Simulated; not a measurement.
**F-terminated Sn(111) slab, 1 bilayer: phonon inputs changed**

Which inputs matter for the phonons of F-terminated Sn(111) slab, 1 bilayer, and which break the run?

Program: an electronic-structure code. Level of theory: DFT PBE, scalar-relativistic, plane waves, PAW. Results are calculated unless marked as measured.

Report form: the programs' logs are mostly left out.

## (1) The structure

The cell holds 4 atoms: 2 F and 2 Sn. Cell: a = 5.022 Å, b = 5.022 Å, c = 33.474 Å, α = 90.0°, β = 90.0°, γ = 120.0°. Vacuum lies along c.

## (2) Modes at Γ

The cell comes from relaxations at this level that are not shown. The zone centre comes first: it holds the modes that light can see, as far as symmetry allows. No field response is asked, since the mesh shows no gap.

The input, input.yaml:

```yaml
crystal:
  lattice:
    - [5.0217518774, 0.0, 0.0]
    - [-2.5108759387, 4.3489646974, 0.0]
    - [0.0, 0.0, 33.473511648]
  atoms:
    - { symbol: F, position: [0.0, 0.0, 0.1998743307] }
    - { symbol: F, position: [0.3333333333, 0.6666666667, 0.3329872999] }
    - { symbol: Sn, position: [0.0, 0.0, 0.2585217496] }
    - { symbol: Sn, position: [0.3333333333, 0.6666666667, 0.274339881] }
  periodic: [true, true, false]
kpoints:
  mp_grid: { grid: [10, 10, 1] }
hamiltonian:
  xc: pbe
scf:
  occupations: { method: methfessel_paxton, width: 0.15 }
output:
  eigenvalues: true
phonons:
  method: dfpt
```

Started as:

```sh
$ dft run input.yaml --threads 8 --pin off --max-ram 14336MiB --backend cpu --events-out ev --progress --plain --runs-dir out
```

The job ended after 85 s (8 threads of Arm Neoverse V2, shared host; peak memory 3 GiB).

Numbers from this step:

```
gap on the k-mesh                                       : 0 eV
sum-rule residual before enforcement                    : 9.83e-4 eV/Å²
point group                                             : -3m
area per atom                                           : 5.46 Å²
highest optical mode at the zone centre (no LO-TO term) : 580.0 cm⁻¹
lowest optical zone-centre mode                         : 53.22 cm⁻¹
```

Patterns of degenerate modes are one choice out of their space. The modes at Γ (shares of kinetic energy by element, %):

| mode | frequency (cm⁻¹) | symmetry | F % | Sn % |
| --- | --- | --- | --- | --- |
| 1 | 0.0 | acoustic | 14 | 86 |
| 2 | 0.0 | acoustic | 14 | 86 |
| 3 | 0.0 | acoustic | 14 | 86 |
| 4 | 53.2 | Eu | 86 | 14 |
| 5 | 53.2 | Eu | 86 | 14 |
| 6 | 83.5 | Eg | 93 | 7 |
| 7 | 83.5 | Eg | 93 | 7 |
| 8 | 94.1 | A1g | 13 | 87 |
| 9 | 162.8 | Eg | 7 | 93 |
| 10 | 162.8 | Eg | 7 | 93 |
| 11 | 566.8 | A1g | 87 | 13 |
| 12 | 580.0 | A2u | 86 | 14 |

Displacements in mode 4 (53.2 cm⁻¹), the largest set to 1:
```
F1   0.08  1.00  0.00
F2   0.08  1.00  0.00
Sn3 -0.01 -0.16  0.00
Sn4 -0.01 -0.16  0.00
```

Displacements in mode 10 (162.8 cm⁻¹), the largest set to 1:
```
F1   0.03 -0.70  0.00
F2  -0.03  0.70  0.00
Sn3 -0.05  1.00  0.00
Sn4  0.05 -1.00  0.00
```

Before it was imposed, the acoustic sum rule was missed by 9.8e-4 eV/Å². Small misses are needed for a sound result but don't prove that mesh and cutoff are converged. The lowest optical mode is real, 53.2 cm⁻¹.

## (3) Phonons on a q mesh

Stability and thermal properties need the whole zone. Linear response on a 2×2×1 q mesh gives force constants as far as a supercell of that size would.

Changes to input.yaml since step 2:

```diff
@@ -21 +21,10 @@
   method: dfpt
+  qmesh: [2, 2, 1]
+  temperatures: { t_max: 1000, t_step: 50 }
+  qpath:
+    path:
+      - [0.0, 0.0, 0.0]
+      - [0.5, 0.0, 0.0]
+      - [0.33333333, 0.33333333, 0.0]
+      - [0.0, 0.0, 0.0]
+    npoints: 10
```

The job ended after 3 min (8 threads; peak memory 3 GiB).

Numbers from this step:

```yaml
sum_rule_residual_before_enforcement: 9.64e-4 eV/Å²
lowest_frequency_on_the_path: -15.99 cm⁻¹
highest_frequency_on_the_path_or_at_a_solved_wavevector: 580.0 cm⁻¹
lowest_mode_on_the_q_mesh_acoustic_modes_at_gamma_apart: 16.73 cm⁻¹
```

Frequencies (cm⁻¹) solved at each irreducible wavevector; negative means imaginary. Frequencies by wavevector, by row:

| q in reciprocal lattice units | star | mode 1 | mode 2 | mode 3 | mode 4 | mode 10 | mode 11 | mode 12 |
| --- | --- | --- | --- | --- | --- | --- | --- | --- |
| 0 0 0 | 1 | 0 | 0 | 0 | 53.2 | 162.8 | 566.8 | 580 |
| 0 -0.5 0 | 3 | 16.7 | 23.5 | 33.9 | 52.4 | 175.2 | 551.6 | 554.4 |

Symmetry leaves 2 wavevectors to solve. The lowest mode among them, the acoustic zeros apart, lies at q = (0, -0.5, 0) and is real, 16.7 cm⁻¹. Between them the interpolated path dips to 16i cm⁻¹.

## (4) Test: Raman by displacements

The change under test: Raman by displacements. Against the base run the input also has a cap on SCF iterations.

input.yaml, the sections that differ from step 3:

```yaml
scf:
  occupations: { method: methfessel_paxton, width: 0.15 }
  max_iter: 90
phonons:
  method: fd
  supercell: [1, 1, 1]
  raman: true
# crystal, kpoints, hamiltonian, output: as in step 3
```

Run time: 0.02 s. Hardware: 8 threads; peak memory 0.032 GiB.

The input was rejected at the start.

The program's message: “Error: invalid value for `phonons.raman`: set with method: fd — Raman tensors are formed of the response to a field inside a basis, which finite displacements do not solve; remove raman or use method: …”

The fault put into the input: Raman tensors asked of finite displacements.

## (5) Test: Fermi-Dirac smearing 0.25 eV

The change under test: Fermi-Dirac smearing 0.25 eV. Smearing changes how the states near the Fermi level or the gap screen a displacement.

input.yaml, the sections that differ from step 4:

```yaml
scf:
  occupations: { method: fermi_dirac, width: 0.25 }
phonons:
  method: dfpt
  qmesh: [2, 2, 1]
  temperatures: { t_max: 1000, t_step: 50 }
  qpath:
    path:
      - [0.0, 0.0, 0.0]
      - [0.5, 0.0, 0.0]
      - [0.33333333, 0.33333333, 0.0]
      - [0.0, 0.0, 0.0]
    npoints: 10
# crystal, kpoints, hamiltonian, output: as in step 4
```

Run time: 3.1 min. Hardware: 8 threads; peak memory 3.2 GiB.

This step gave:

```yaml
sum_rule_residual_before_enforcement: 8.45e-4 eV/Å²
lowest_frequency_on_the_path: -16.02 cm⁻¹
highest_frequency_on_the_path_or_at_a_solved_wavevector: 579.7 cm⁻¹
highest_optical_mode_at_the_zone_centre_no_lo_to_term: 579.7 cm⁻¹
lowest_optical_zone_centre_mode: 51.87 cm⁻¹
lowest_mode_on_the_q_mesh_acoustic_modes_at_gamma_apart: 14.87 cm⁻¹
```

Frequencies (cm⁻¹) solved at each irreducible wavevector; negative means imaginary. Frequencies by wavevector, by row:

| q in reciprocal lattice units | star | mode 1 | mode 2 | mode 3 | mode 4 | mode 10 | mode 11 | mode 12 |
| --- | --- | --- | --- | --- | --- | --- | --- | --- |
| 0 0 0 | 1 | 0 | 0 | 0 | 51.9 | 177.3 | 566.3 | 579.7 |
| 0 -0.5 0 | 3 | 14.9 | 22.5 | 32.5 | 51.5 | 174.5 | 551.2 | 554.2 |

Patterns of degenerate modes are one choice out of their space. Modes at Γ, with each element's share of the kinetic energy:

| mode | frequency (cm⁻¹) | symmetry | F % | Sn % |
| --- | --- | --- | --- | --- |
| 1 | 0.0 | acoustic | 14 | 86 |
| 2 | 0.0 | acoustic | 14 | 86 |
| 3 | 0.0 | acoustic | 14 | 86 |
| 4 | 51.9 | Eu | 86 | 14 |
| 5 | 51.9 | Eu | 86 | 14 |
| 6 | 83.2 | Eg | 94 | 6 |
| 7 | 83.2 | Eg | 94 | 6 |
| 8 | 90.9 | A1g | 13 | 87 |
| 9 | 177.3 | Eg | 6 | 94 |
| 10 | 177.3 | Eg | 6 | 94 |
| 11 | 566.3 | A1g | 87 | 13 |
| 12 | 579.7 | A2u | 86 | 14 |

With Fermi-Dirac smearing 0.25 eV the modes on the same q mesh, paired by rank, move by up to 14.5 cm⁻¹.

## (6) Results

- highest optical mode at the zone centre (no LO-TO term), base: 580 cm⁻¹
- lowest optical zone-centre mode, base: 53.2 cm⁻¹
- highest optical mode at the zone centre (no LO-TO term), Fermi-Dirac smearing 0.25 eV: 580 cm⁻¹
- lowest optical zone-centre mode, Fermi-Dirac smearing 0.25 eV: 51.9 cm⁻¹

In words: With Raman by displacements the run was refused at the start: Raman tensors asked of finite displacements. With Fermi-Dirac smearing 0.25 eV the modes on the same q mesh, paired by rank, move by up to 14.5 cm⁻¹. With no gap, or one that is small against the smearing, the frequencies hang on the k mesh and the smearing, most of all near Kohn anomalies. In a sheet or slab the interpolated bending branch near Γ is rough, since the rotational sum rule isn't imposed. A semilocal functional can close a gap that the real compound would have, so the metallic treatment may be an artefact of the level. Spin-orbit coupling is left out, which can matter for the heavy elements here. A phonon run warned that its eigensolver left some bands unconverged in a pass. The starting cell was built on a prototype and not taken from a measurement. These are harmonic frequencies at zero temperature: anharmonic shifts, linewidths and thermal expansion are left out.

[Logs are printed without paths, hosts, clocks, repeated set-up lines and the standing remarks that a program may print on its own settings, such as how far it seeks lower states.]

[Hosts, paths, dates, database ids (printed as entryN), source tags and the programs' standing remarks are cut or masked in the printed files.]
